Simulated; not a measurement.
## Bi monolayer: vibrational entropy S against temperature, fitted and tested on a withheld row

System: Bi monolayer, 2 Bi in the cell. Cell as run: a = 4.206, b = 4.206, c = 27.260 Å, angles 90.0, 90.0, 120.0°, 2 atoms. From the study “Bi monolayer: phonons and vibrational spectra”.

Method: DFT LDA, scalar-relativistic, plane waves, PAW. Settings shared by all rows: cutoff 420 eV, 9×9×1 k-mesh, 3×3×1 q-mesh, fixed occupations. Values taken over the cell's volume include its vacuum. The program's warnings: symmetry narrowed by fft grid. In a sheet or slab the interpolated bending branch near Γ is rough, since the rotational sum rule isn't imposed. Spin-orbit coupling is left out, which can matter for the heavy elements here. The starting cell was built on a prototype and not taken from a measurement. These are harmonic frequencies at zero temperature: anharmonic shifts, linewidths and thermal expansion are left out.

Harmonic thermodynamic functions per atom, from the density of states. Interpolated from a 3×3×1 q mesh.

The table, with one value held back:

| temperature (K) | vibrational entropy S (J/mol-atom/K) |
| --- | --- |
| 0 | 0.00 |
| 100 | 34.37 |
| 200 | 50.47 |
| 300 | 60.34 |
| 400 | ? |
| 500 | 72.94 |
| 600 | 77.46 |
| 700 | 81.29 |
| 800 | 84.61 |
| 900 | 87.54 |
| 1000 | 90.16 |

Q: Choose a law, fit it, and give the withheld vibrational entropy S (temperature = 400 K).

**Law.** At high temperature the harmonic entropy is S = 3R [ln(T/θ₀) + 1] + b/T², with kθ₀ the geometric mean of ħω, so S − 3R ln T is a straight line in 1/T² (3R = 24.943 J/(mol K), T in K). Only rows from 300 K up are used. In symbols, S − 3R ln T = c0 + c1 (10⁴/T²), with vibrational entropy S in J/mol-atom/K.

**Fit.** Least squares on 7 rows: the means are 0.0338953 for 10⁴/T² and -82.0896 for S − 3R ln T; the sums about the means are Sxx = 0.00758787 and Sxy = 0.0156515. So c1 = Sxy/Sxx = 2.0627 and c0 = -82.0896 − c1 × 0.0338953 = -82.1595.

| temperature (K) | 10⁴/T² | S − 3R ln T | computed | fit | computed − fit |
| --- | --- | --- | --- | --- | --- |
| 300 | 0.11111 | -81.9317 | 60.34 | 60.341 | -0.001 |
| 500 | 0.04 | -82.0735 | 72.94 | 72.936 | 0.004 |
| 600 | 0.027778 | -82.1012 | 77.46 | 77.459 | 0.001 |
| 700 | 0.020408 | -82.1162 | 81.29 | 81.289 | 0.001 |
| 800 | 0.015625 | -82.1269 | 84.61 | 84.610 | 0.000 |
| 900 | 0.012346 | -82.1349 | 87.54 | 87.541 | -0.001 |
| 1000 | 0.01 | -82.1429 | 90.16 | 90.164 | -0.004 |

The intercept is 3R (1 − ln θ₀), so θ₀ = exp(1 − c0/3R) = 73.2 K, or 50.9 cm⁻¹.

**Prediction.** At temperature = 400 K, 10⁴/T² = 0.0625, the fit gives S − 3R ln T = -82.0306, so the law predicts 67.417 J/mol-atom/K. The computed value is 67.42 J/mol-atom/K, within one unit of its last digit of the prediction. The row lies between fitted rows, so this is an interpolation.

Run time: 53 s on 8 threads of Arm Neoverse V2, shared host (DFPT phonons, LDA, Bi, 2 atoms, k-mesh 9×9×1, cutoff 420 eV, q-mesh 3×3×1).

[Hosts, paths, dates, database ids (printed as entryN), source tags and the programs' standing remarks are cut or masked in the printed files.]
